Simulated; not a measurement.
## SiC/Be2C/Hf: a contact from a semiconductor to a metal

Is SiC/Be2C/Hf a contact for electrons or for holes? The semiconductor is SiC zinc blende(111), undoped, with its far face capped by hydrogen, and the metal is Hf hcp(0001), with Be2C fluorite(111) between them (whole trilayers). After relaxation the nearest pair at the metal is Hf–Be at 2.57 Å, at a slant. The common net has a side of 3.062 Å, which strains the semiconductor by -1.1 %, the layer between by +0.0 % and the metal by -4.3 %, against typed lattice constants near PBE's. The first steps treat the bulk crystals alone.

Program: an electronic-structure code. Level of theory: PBE DFT, plane waves, PAW files, in the first sound run; inputs show where later runs differ. Results are calculated unless marked as measured.

Report form: the programs' logs are mostly left out.

## 1. The structure

Symmetry: R3m, No. 160, trigonal system. Conventional cell: a = 3.062 Å, b = 3.062 Å, c = 7.647 Å, α = 90.00°, β = 90.00°, γ = 120.00°. Nearest to Si lie 4 C at 1.88 to 1.91 Å. C has 4 Si at 1.88 to 1.91 Å nearest. Farther neighbours are not listed.

## 2. Layer spacing of the electrode, 6 atoms, electrode SiC zinc blende(111)

The electrode is held to the junction's net and relaxed along the normal; its spacing is used for the ideal lead layers.

Input file input.yaml:

```yaml
crystal:
  lattice:
    - [3.062, 0.0, 0.0]
    - [-1.531, 2.6517697864, 0.0]
    - [0.0, 0.0, 7.6466139985]
  atoms:
    - { symbol: Si, position: [0.0, 0.0, 0.0] }
    - { symbol: C, position: [0.0, 0.0, 0.25] }
    - { symbol: Si, position: [0.3333333333, 0.6666666667, 0.3333333333] }
    - { symbol: C, position: [0.3333333333, 0.6666666667, 0.5833333333] }
    - { symbol: Si, position: [0.6666666667, 0.3333333333, 0.6666666667] }
    - { symbol: C, position: [0.6666666667, 0.3333333333, 0.9166666667] }
kpoints:
  mp_grid: { grid: [12, 12, 4] }
scf:
  occupations: { method: fermi_dirac, width: 0.1 }
  max_iter: 150
hamiltonian:
  xc: pbe
relax:
  f_tol: 0.01
  max_steps: 40
  cell: { fix: [a, b, angles] }
```

Run with:

```bash
$ dft run input.yaml --threads 4 --pin off --max-ram 10240MiB --backend cpu --events-out ev --progress --plain --runs-dir out
```

The job ended after 11 s (4 threads of Arm Neoverse V2, shared host; peak memory 0.42 GiB).

Relaxation path:

```csv
step,energy less that of the first step (eV),largest force component (eV/Å),pressure (GPa),volume (Å³)
1,0.0000,0.1678,3.34,62.09
2,-0.0042,0.1376,4.16,61.86
3,-0.0062,0.0396,4.64,61.72
4,-0.0064,0.0034,4.57,61.73
5,-0.0063,0.0000,4.54,61.74
6*,-0.0058,0.0000,4.52,61.74
```

Relaxation steps marked * repeat the geometry before them on a plane-wave basis chosen anew for their cell, so energy and pressure can jump there.

The run keeps the 18 symmetry operations that it works with, so distortions that break them were not tested.

```csv
"conventional cell, symmetrised",before,after,change
a (Å),3.062,3.062,+0.0 %
b (Å),3.062,3.062,+0.0 %
c (Å),7.647,7.604,-0.6 %
volume (Å³/atom),10.35,10.29,-0.6 %
```

The relaxed structure:

```xyz
6
Lattice="3.0620 0.0000 0.0000 -1.5310 2.6518 0.0000 0.0000 0.0000 7.6038" Properties=species:S:1:pos:R:3 pbc="T T T"
Si    0.0000    0.0000    0.0034
C     0.0000    0.0000    1.8975
Si    0.0000    1.7678    2.5380
C     0.0000    1.7678    4.4322
Si    1.5310    0.8839    5.0726
C     1.5310    0.8839    6.9668
```

This step gave:

```yaml
free_energy: -2661.4513 eV
fermi_energy: 10.32 eV
pressure: 4.521 GPa
```

The relaxation ends with a largest force component of 2.7e-5 eV/Å.

## 3. The strained electrode, 2 atoms, electrode Hf hcp(0001)

System of this step: Hf. Symmetry: P6_3/mmc, No. 194, hexagonal system. Conventional cell: a = 3.062 Å, b = 3.062 Å, c = 5.202 Å, α = 90.00°, β = 90.00°, γ = 120.00°. Hf has 12 Hf at 3.06 to 3.15 Å nearest.

input.yaml, the sections that differ from step 2:

```yaml
crystal:
  lattice:
    - [3.062, 0.0, 0.0]
    - [-1.531, 2.6517697864, 0.0]
    - [0.0, 0.0, 5.202446875]
  atoms:
    - { symbol: Hf, position: [0.0, 0.0, 0.0] }
    - { symbol: Hf, position: [0.3333333333, 0.6666666667, 0.5] }
kpoints:
  mp_grid: { grid: [12, 12, 6] }
# scf, hamiltonian, relax: as in step 2
```

Run time: 4.8 s. Hardware: 4 threads; peak memory 0.4 GiB; 18 s of CPU time.

Step by step:

```csv
step,energy less that of the first step (eV),largest force component (eV/Å),pressure (GPa),volume (Å³)
1,0.0000,0.0000,7.76,42.24
2,-0.0003,0.0000,5.84,42.89
3,-0.0017,0.0000,6.68,42.60
4*,-0.0018,0.0000,6.68,42.60
```

Relaxation steps marked * repeat the geometry before them on a plane-wave basis chosen anew for their cell, so energy and pressure can jump there.

Forces are held to the 24 operations that the run works with; a distortion that breaks them can't arise in this run.

```csv
"conventional cell, symmetrised",before,after,change
a (Å),3.062,3.062,+0.0 %
b (Å),3.062,3.062,+0.0 %
c (Å),5.202,5.247,+0.9 %
volume (Å³/atom),21.12,21.30,+0.9 %
```

The relaxed structure:

```xyz
2
Lattice="3.0620 0.0000 0.0000 -1.5310 2.6518 0.0000 0.0000 0.0000 5.2468" Properties=species:S:1:pos:R:3 pbc="T T T"
Hf    0.0000    0.0000    0.0000
Hf    0.0000    1.7678    2.6234
```

This step gave:

```yaml
free_energy: -31442.6301 eV
fermi_energy: 20.94 eV
pressure: 6.678 GPa
```

## 4. Relaxing the interfaces

System of this step: SiC/Be2C/Hf. The cell holds 21 atoms: 6 C, 3 Si, 6 Be, 5 Hf and 1 H. Cell: a = 3.062 Å, b = 3.062 Å, c = 41.679 Å, α = 90.0°, β = 90.0°, γ = 120.0°. Vacuum lies along c.

The bonds at the contact set its dipole, and with it the barrier heights, so the interface is relaxed first in a short slab. The dipole correction removes the field between the unlike outer faces.

Input file input.yaml:

```yaml
crystal:
  lattice:
    - [3.062, 0.0, 0.0]
    - [-1.531, 2.6517697864, 0.0]
    - [0.0, 0.0, 41.6789481549]
  atoms:
    - { symbol: C, position: [0.0, 0.0, 0.1919434236] }
    - { symbol: Si, position: [0.33333333, 0.66666667, 0.2072321451] }
    - { symbol: C, position: [0.33333333, 0.66666667, 0.2530983098] }
    - { symbol: Si, position: [0.66666667, 0.33333333, 0.2683870314] }
    - { symbol: C, position: [0.66666667, 0.33333333, 0.314253196] }
    - { symbol: Si, position: [0.0, 0.0, 0.3295419176] }
    - { symbol: Be, position: [0.33333333, 0.66666667, 0.3576158853] }
    - { symbol: C, position: [0.66666667, 0.33333333, 0.372610245] }
    - { symbol: Be, position: [0.0, 0.0, 0.3876046047] }
    - { symbol: Be, position: [0.66666667, 0.33333333, 0.417593324] }
    - { symbol: C, position: [0.0, 0.0, 0.4325876837] }
    - { symbol: Be, position: [0.33333333, 0.66666667, 0.4475820434] }
    - { symbol: Be, position: [0.0, 0.0, 0.4775707628] }
    - { symbol: C, position: [0.33333333, 0.66666667, 0.4925651225] }
    - { symbol: Be, position: [0.66666667, 0.33333333, 0.5075594822] }
    - { symbol: Hf, position: [0.0, 0.0, 0.5584127104] }
    - { symbol: Hf, position: [0.66666667, 0.33333333, 0.6208236769] }
    - { symbol: Hf, position: [0.0, 0.0, 0.6832346434] }
    - { symbol: Hf, position: [0.66666667, 0.33333333, 0.7456456099] }
    - { symbol: Hf, position: [0.0, 0.0, 0.8080565764] }
    - { symbol: H, position: [0.0, 0.0, 0.1655512028] }
kpoints:
  mp_grid: { grid: [8, 8, 1] }
scf:
  occupations: { method: fermi_dirac, width: 0.1 }
  max_iter: 150
hamiltonian:
  xc: pbe
efield:
  axis: 3
  dipole_correction: true
relax:
  f_tol: 0.04
  max_steps: 60
output:
  forces: true
```

Wall time 99 s (4 threads); peak memory 1.2 GiB; 6.4 min of CPU time.

Step by step:

```csv
step,energy less that of the first step (eV),largest force component (eV/Å)
1,0.0000,4.3966
2,-1.9066,3.3569
3,-2.9430,1.5593
4,-3.3374,0.5189
5,-3.4706,0.2738
6,-3.4766,0.3737
7,-3.4895,0.0510
8,-3.4896,0.0720
9,-3.4903,0.0177
```

Forces are held to the 6 operations that the run works with; a distortion that breaks them can't arise in this run.

The atoms that moved most (Å):

```csv
atom,dx,dy,dz,length
Si6,0.000,0.000,-0.694,0.694
C5,0.000,0.000,-0.689,0.689
C3,0.000,0.000,-0.677,0.677
Si4,0.000,0.000,-0.675,0.675
Si2,0.000,0.000,-0.659,0.659
C14,0.000,0.000,0.636,0.636
H21,0.000,0.000,-0.632,0.632
C1,0.000,0.000,-0.627,0.627
```

This step gave:

* free energy: -82591.9277 eV
* Fermi energy: 9.213 eV

The largest force component on a free atom ends at 0.018 eV/Å. At one or more of this run's solves the program warned of density in the dipole ramp over its bound, where dipole, forces and levels can be off.

## 5. T(E) from the semiconductor into the metal, atomic planes in the barrier 6, gap between the electrodes 7.78 Å

This step: PBE DFT, plane waves, PAW files; ballistic transmission by layer matching between semi-infinite leads.

System of this step: SiC/Be2C/Hf. The cell holds 33 atoms: 9 C, 7 Si, 4 Be, 12 Hf and 1 H. Its edges and angles: a = 3.062 Å, b = 3.062 Å, c = 67.576 Å, α = 90.0°, β = 90.0°, γ = 120.0°. Regions: left electrode, 14 atoms (7 C and 7 Si); barrier, 6 atoms (4 Be and 2 C); right electrode, 12 atoms (12 Hf). Vacuum lies along c.

The semiconductor is one lead and the metal the other. The lead's open channels mark its band edges against the Fermi level.

Input file input.yaml:

```yaml
crystal:
  lattice:
    - [3.062, 0.0, 0.0]
    - [-1.531, 2.6517697864, 0.0]
    - [0.0, 0.0, 67.5758790473]
  atoms:
    - { symbol: C, position: [0.66666667, 0.33333333, 0.1198652554] }
    - { symbol: Si, position: [0.0, 0.0, 0.1293431896] }
    - { symbol: C, position: [0.0, 0.0, 0.1573728415] }
    - { symbol: Si, position: [0.33333333, 0.66666667, 0.1668507757] }
    - { symbol: C, position: [0.33333333, 0.66666667, 0.1948804276] }
    - { symbol: Si, position: [0.66666667, 0.33333333, 0.2043583618] }
    - { symbol: C, position: [0.66666667, 0.33333333, 0.2323880137] }
    - { symbol: Si, position: [0.0, 0.0, 0.2418659479] }
[... 21 atom lines left out ...]
    - { symbol: Hf, position: [0.33333333, 0.66666667, 0.8187690576] }
    - { symbol: Hf, position: [0.66666667, 0.33333333, 0.8575908999] }
    - { symbol: Hf, position: [0.33333333, 0.66666667, 0.8964127423] }
    - { symbol: H, position: [0.66666667, 0.33333333, 0.1035872577] }
kpoints:
  mp_grid: { grid: [12, 12, 1] }
scf:
  occupations: { method: fermi_dirac, width: 0.1 }
  max_iter: 150
hamiltonian:
  xc: pbe
efield:
  axis: 3
  dipole_correction: true
output:
  transmission:
    kmesh: [18, 18]
    e_range: [-2.5, 2.5]
    de: 0.05
    leads: [[5, 7], [26, 28]]
  dos: { projected: true, e_range: [-6, 5], de: 0.05 }
  write_potential: true
  write_density: true
  volumetric_format: npy
  elf: true
```

It took 5.6 min on 4 threads; peak memory 4.3 GiB.

Numbers from this step:

* free energy: -195752.7415 eV
* Fermi energy: 12.52 eV
* level to which the leads are filled: 0 eV from the Fermi level
* transmission at the Fermi level (a spin, zone mean): 0
* channels of the lower lead: 0
* channels of the upper lead: 0.6296
* potential step in the lower lead: 2 meV
* potential step in the upper lead: 7 meV

One spin. The transmission, zone mean by energy, zero at the Fermi level:

```csv
energy (eV),"transmission, zone mean"
-2.400,0.102
-2.200,0.0162
-2.000,0.0124
-1.800,0.00414
-1.600,0.00113
-1.400,0.00528
-1.200,0.00198
-1.000,0
-0.800,0
-0.600,0
-0.400,0
-0.200,0
0.000,0
0.200,0
0.400,0
0.600,9.3e-4
0.750,0.0423
0.800,0.0234
1.000,0.0182
1.200,0.0215
1.400,0.00959
1.600,0.0130
1.800,0.0175
2.000,0.0355
2.200,0.123
2.400,0.234
```

One spin. Table of open channels, zone mean by energy, zero at the Fermi level:

```csv
energy (eV),lower lead,upper lead
-2.400,1.47,0.676
-2.200,1.35,0.602
-2.000,1.11,0.552
-1.800,0.843,0.552
-1.600,0.639,0.528
-1.400,0.435,0.738
-1.200,0.287,1.10
-1.000,0.120,1.31
-0.800,0,1.25
-0.600,0,1.05
-0.400,0,0.472
-0.200,0,0.414
0.000,0,0.630
0.200,0,1.07
0.400,0,1.19
0.600,0.00926,1.22
0.800,0.0648,1.10
1.000,0.120,1.18
1.200,0.176,0.787
1.400,0.176,0.679
1.600,0.306,0.775
1.800,0.343,0.812
2.000,0.361,0.929
2.200,0.472,0.904
2.400,0.565,1.18
```

Projected DOS an atom over height of the atomic layer and energy from the Fermi level. Layers: H C Si C Si C Si C Si C Si C Si C Si Be C Be Be BeC Hf Hf Hf Hf Hf Hf Hf Hf Hf Hf Hf Hf; projections on atoms miss part of the total, and the computed bands can run out at the top of the range; a column is the mean of 2 neighbouring layers, the last of those left over.

Ten even steps from '0' (0.00 states/eV) to '9' (1.63 states/eV), each cell a mean:
```
0101011000332232
1111111000444333
1111111000533336
0000000000534445
0000101100544445
0000000100555556
0000000000555564
0000000000666655
0000000000688899
0000000100998889
0000000300433347
0000000100688887
1011100000577777
1222211010544443
2333332020455554
1332333040544445
1423332130444443
1323332020233332
2333333121111111
2222222111111111
2122222122100000
2122222111000000
```
Columns: height of the atomic layer (Å) from 7.55 to 59.3 (not evenly spaced); rows upwards: energy from the Fermi level (eV) from -6 to 5.

Valence density in the ca plane at fractional y = 0.333, with atoms of C and Si and Be and Hf and H within 0.2 Å of it. It is the smooth field of the valence electrons, not physical close to the nuclei.

Ten even steps from '0' (0.0 e/Å³) to '9' (1.8 e/Å³), each cell a mean:
```
00000000000000000012354210011110001222112354
00000000000000000245797310000000001111135797
00000000000000000399998310000000001100246998
00000000000000000135687310000000001211134786
00000000000000000011344210011110011222112344
00000000000000000000122111123321112221100122
00000000000000000000011111134431112221000111
00000000000000000000122111123321112221101122
```
Columns run along c (16.0 Å, from fractional 0.01 to 0.24 of the cell), rows up along a (3.1 Å). Atoms in or near the plane, at fractional coordinates: C at (0.12, 0.67), Si at (0.20, 0.67), C at (0.23, 0.67), H at (0.10, 0.67).

Electrostatic potential energy in the ca plane at fractional y = 0.333, with atoms of C and Si and Be and Hf and H within 0.2 Å of it. With pseudopotentials it is smooth inside the atoms' cores, unlike the true potential.

Ten even steps from '0' (-41 eV) to '9' (16 eV), each cell a mean:
```
99999999999999999999987889999998999975468987
99999999999999999986731389999999999840026730
99999999999999999961410179999999999730006610
99999999999999999987741489999999999851027841
99999999999999999999988889999988899986578988
99999999999999999999998878999877899988899998
99999999999999999999998777898877899989999998
99999999999999999999998878999888899988889998
```
Columns run along c (16.0 Å, from fractional 0.00 to 0.24 of the cell; values clipped at the 3rd and 97th percentile), rows up along a (3.1 Å). Atoms in or near the plane, at fractional coordinates: C at (0.12, 0.67), Si at (0.20, 0.67), C at (0.23, 0.67), H at (0.10, 0.67).

ELF in the ca plane at fractional y = 0.333, with atoms of C and Si and Be and Hf and H within 0.2 Å of it. It is the smooth field of the valence electrons, not physical close to the nuclei.

Values in units of 1e-1, 5 rows by 16 columns, each cell a mean:
```
0.0 0.0 0.0 0.0 0.1 4.1 8.2 7.0 6.8 1.4 3.6 1.8 4.3 4.6 6.5 7.4
0.0 0.0 0.0 0.0 0.4 6.9 9.9 4.9 5.1 0.5 0.7 0.6 2.2 2.4 8.3 3.5
0.0 0.0 0.0 0.0 0.1 4.2 8.2 6.9 6.7 1.4 3.4 1.8 4.3 4.5 6.5 7.3
0.0 0.0 0.0 0.0 0.0 0.3 1.4 4.2 5.0 4.4 8.2 4.3 5.5 6.2 2.1 5.5
0.0 0.0 0.0 0.0 0.0 0.2 1.1 4.1 4.9 4.5 8.3 4.4 5.5 6.2 2.0 5.4
```
Columns run along c (16.0 Å, from fractional 0.01 to 0.24 of the cell), rows up along a (3.1 Å). Atoms in or near the plane, at fractional coordinates: C at (0.12, 0.67), Si at (0.20, 0.67), C at (0.23, 0.67), H at (0.10, 0.67).

The semiconductor's channels close between -0.85 and +0.50 eV. In the worse lead the potential repeats within 7 meV, which the program lets pass. At one or more of this run's solves the program warned of density in the dipole ramp over its bound, where dipole, forces and levels can be off.

## 6. T(E) from the semiconductor into the metal, atomic planes in the barrier 9, gap between the electrodes 10.34 Å

System of this step: SiC/Be2C/Hf. The cell holds 36 atoms: 10 C, 7 Si, 6 Be, 12 Hf and 1 H. Its edges and angles: a = 3.062 Å, b = 3.062 Å, c = 70.130 Å, α = 90.0°, β = 90.0°, γ = 120.0°. Regions: left electrode, 14 atoms (7 C and 7 Si); barrier, 9 atoms (6 Be and 3 C); right electrode, 12 atoms (12 Hf). Vacuum lies along c.

A thicker layer between them.

Input file input.yaml:

```yaml
crystal:
  lattice:
    - [3.062, 0.0, 0.0]
    - [-1.531, 2.6517697864, 0.0]
    - [0.0, 0.0, 70.1296639056]
  atoms:
    - { symbol: C, position: [0.66666667, 0.33333333, 0.1155003396] }
    - { symbol: Si, position: [0.0, 0.0, 0.1246331331] }
    - { symbol: C, position: [0.0, 0.0, 0.15164208] }
    - { symbol: Si, position: [0.33333333, 0.66666667, 0.1607748734] }
    - { symbol: C, position: [0.33333333, 0.66666667, 0.1877838203] }
    - { symbol: Si, position: [0.66666667, 0.33333333, 0.1969166138] }
    - { symbol: C, position: [0.66666667, 0.33333333, 0.2239255606] }
    - { symbol: Si, position: [0.0, 0.0, 0.2330583541] }
[... 24 atom lines left out ...]
    - { symbol: Hf, position: [0.66666667, 0.33333333, 0.8253686163] }
    - { symbol: Hf, position: [0.0, 0.0, 0.862776754] }
    - { symbol: Hf, position: [0.66666667, 0.33333333, 0.9001848917] }
    - { symbol: H, position: [0.66666667, 0.33333333, 0.0998151083] }
kpoints:
  mp_grid: { grid: [12, 12, 1] }
scf:
  occupations: { method: fermi_dirac, width: 0.1 }
  max_iter: 150
hamiltonian:
  xc: pbe
efield:
  axis: 3
  dipole_correction: true
output:
  transmission:
    kmesh: [18, 18]
    e_range: [-2.5, 2.5]
    de: 0.05
    leads: [[5, 7], [29, 31]]
  dos: { projected: true, e_range: [-6, 5], de: 0.05 }
  write_potential: true
  write_density: true
  volumetric_format: npy
```

It took 6.1 min on 4 threads; peak memory 4.5 GiB; 24 min of CPU time.

Numbers from this step:

```
free energy                      : -196189.6931 eV
Fermi energy                     : 12.45 eV
potential step in the lower lead : 5.3 meV
potential step in the upper lead : 4.5 meV
```

One spin. Table of transmission, zone mean by energy, zero at the Fermi level:

energy (eV), transmission, zone mean and a bar:
```
   -2.400      0.225 ##############################
   -2.200      0.124 #################
   -2.000      0.031 ####
   -1.800      0.006 #
   -1.600      0.000 
   -1.400      0.003 
   -1.200      0.000 
   -1.000      0.000 
   -0.800      0.000 
   -0.600      0.000 
   -0.400      0.000 
   -0.200      0.000 
    0.000      0.000 
    0.200      0.000 
    0.400      0.000 
    0.600      0.011 #
    0.800      0.001 
    1.000      0.002 
    1.200      0.004 #
    1.400      0.005 #
    1.600      0.010 #
    1.800      0.043 ######
    1.950      0.096 #############
    2.000      0.095 #############
    2.200      0.061 ########
    2.400      0.081 ###########
```

One spin. Open channels, zone mean against energy, zero at the Fermi level:

```csv
energy (eV),lower lead,upper lead
-2.400,1.47,0.676
-2.200,1.34,0.602
-2.000,1.03,0.552
-1.800,0.769,0.552
-1.600,0.583,0.528
-1.400,0.417,0.738
-1.200,0.269,1.10
-1.000,0.0617,1.31
-0.800,0,1.25
-0.600,0,1.05
-0.400,0,0.472
-0.200,0,0.414
0.000,0,0.630
0.200,0,1.07
0.400,0,1.19
0.600,0.0278,1.22
0.800,0.0648,1.10
1.000,0.120,1.18
1.200,0.176,0.787
1.400,0.213,0.679
1.600,0.306,0.775
1.800,0.343,0.812
2.000,0.361,0.929
2.200,0.509,0.904
2.400,0.602,1.18
```

Projected DOS an atom over height of the atomic layer and energy from the Fermi level. Layers: H C Si C Si C Si C Si C Si C Si C Si Be C Be Be C Be Be BeC Hf Hf Hf Hf Hf Hf Hf Hf Hf Hf Hf Hf; projections on atoms miss part of the total, and the computed bands can run out at the top of the range; a column is the mean of 3 neighbouring layers, the last of those left over.

Ten even steps from '_' (0.00 states/eV) to '@' (1.60 states/eV), each cell a mean:
```
______________..::::--::
..........____..========
....::....____::==----**
______________::======++
__....__..____::======++
________..____::++++++##
______________::++++**++
______________..++****++
______________::%%%%@@@@
________..____--@@@@%%@@
________::____..------##
________..____..%%%%%%##
__..__..______..######%%
..::..::....__..======--
..--::--::::....++++++==
::--::--::::..::++====++
::==::--::....::======--
..--::--::......--==--::
..--::--::..::..........
::::::::::..::..........
::....::::......________
::::::::::......________
```
Columns: height of the atomic layer (Å) from 7.95 to 61.8 (not evenly spaced); rows upwards: energy from the Fermi level (eV) from -6 to 5.05.

The semiconductor's channels close between -0.90 and +0.45 eV. In the worse lead the potential repeats within 5.3 meV, which the program lets pass. At one or more of this run's solves the program warned of density in the dipole ramp over its bound, where dipole, forces and levels can be off.

(Continued in part 2 of 2.)

[Logs are printed without paths, hosts, clocks, repeated set-up lines and the standing remarks that a program may print on its own settings, such as how far it seeks lower states.]

[Hosts, paths, dates, database ids (printed as entryN), source tags and the programs' standing remarks are cut or masked in the printed files.]
